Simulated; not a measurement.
# Ta2Sb (built on the sites of a database entry of Ta2N): vibrational entropy S against temperature, fitted and tested on a withheld row

System: Ta2Sb (built on the sites of a database entry of Ta2N), 2 Ta and 1 Sb in the cell, space group P-3m1. Cell as run: a = 3.318, b = 3.318, c = 6.281 Å, angles 90.0, 90.0, 120.0°, 3 atoms. From the study “Lattice dynamics of Ta2Sb (built on the sites of a database entry of Ta2N)”.

Method: DFT PBEsol, scalar-relativistic, plane waves, PAW. Settings shared by all rows: cutoff 420 eV, 15×15×8 k-mesh, 3×3×2 q-mesh, Methfessel-Paxton occupations, smearing width 0.2 eV. The phonon runs are without spin polarisation, although the cell has an odd electron count. Spin-orbit coupling is left out, which can matter for the heavy elements here. The starting cell was built on a prototype and not taken from a measurement, so the phase need not exist. These are harmonic frequencies at zero temperature: anharmonic shifts, linewidths and thermal expansion are left out.

Harmonic thermodynamic functions per atom, from the density of states. Interpolated from a 3×3×2 q mesh.

Results; the value marked ? is withheld:

```tsv
temperature (K)	vibrational entropy S (J/mol-atom/K)
0	0.00
50	6.97
100	18.10
200	33.30
300	42.99
400	50.01
500	55.51
600	60.02
700	63.84
800	67.15
900	70.08
1000	?
```

**Question.** Choose a law, fit it, and give the withheld vibrational entropy S (temperature = 1000 K).

**Law.** At high temperature the harmonic entropy is S = 3R [ln(T/θ₀) + 1] + b/T², with kθ₀ the geometric mean of ħω, so S − 3R ln T is a straight line in 1/T² (3R = 24.943 J/(mol K), T in K). Only rows from 300 K up are used. In symbols, S − 3R ln T = c0 + c1 (10⁴/T²), with vibrational entropy S in J/mol-atom/K.

**Fit.** Least squares on 7 rows: the means are 0.0413953 for 10⁴/T² and -99.5017 for S − 3R ln T; the sums about the means are Sxx = 0.00744136 and Sxy = 0.0234893. So c1 = Sxy/Sxx = 3.1566 and c0 = -99.5017 − c1 × 0.0413953 = -99.6324.

```tsv
temperature (K)	10⁴/T²	S − 3R ln T	computed	fit	computed − fit
300	0.11111	-99.2817	42.99	42.990	0.000
400	0.0625	-99.4375	50.01	50.012	-0.002
500	0.04	-99.5035	55.51	55.507	0.003
600	0.027778	-99.5412	60.02	60.016	0.004
700	0.020408	-99.5662	63.84	63.838	0.002
800	0.015625	-99.5869	67.15	67.154	-0.004
900	0.012346	-99.5949	70.08	70.081	-0.001
```

The intercept is 3R (1 − ln θ₀), so θ₀ = exp(1 − c0/3R) = 148 K, or 103 cm⁻¹.

**Prediction.** At temperature = 1000 K, 10⁴/T² = 0.01, the fit gives S − 3R ln T = -99.6008, so the law predicts 72.702 J/mol-atom/K. The computed value is 72.70 J/mol-atom/K, within one unit of its last digit of the prediction. The row lies beyond the fitted rows, so this is an extrapolation.

Run time: 7.4 min on 8 threads of Intel Xeon Platinum 8488C (Sapphire Rapids), shared host (DFPT phonons, PBEsol, Ta2Sb, 3 atoms, k-mesh 15×15×8, cutoff 420 eV, q-mesh 3×3×2).

[Logs are printed without paths, hosts, clocks, repeated set-up lines and the standing remarks that a program may print on its own settings, such as how far it seeks lower states.]

[Hosts, paths, dates, database ids (printed as entryN), source tags and the programs' standing remarks are cut or masked in the printed files.]
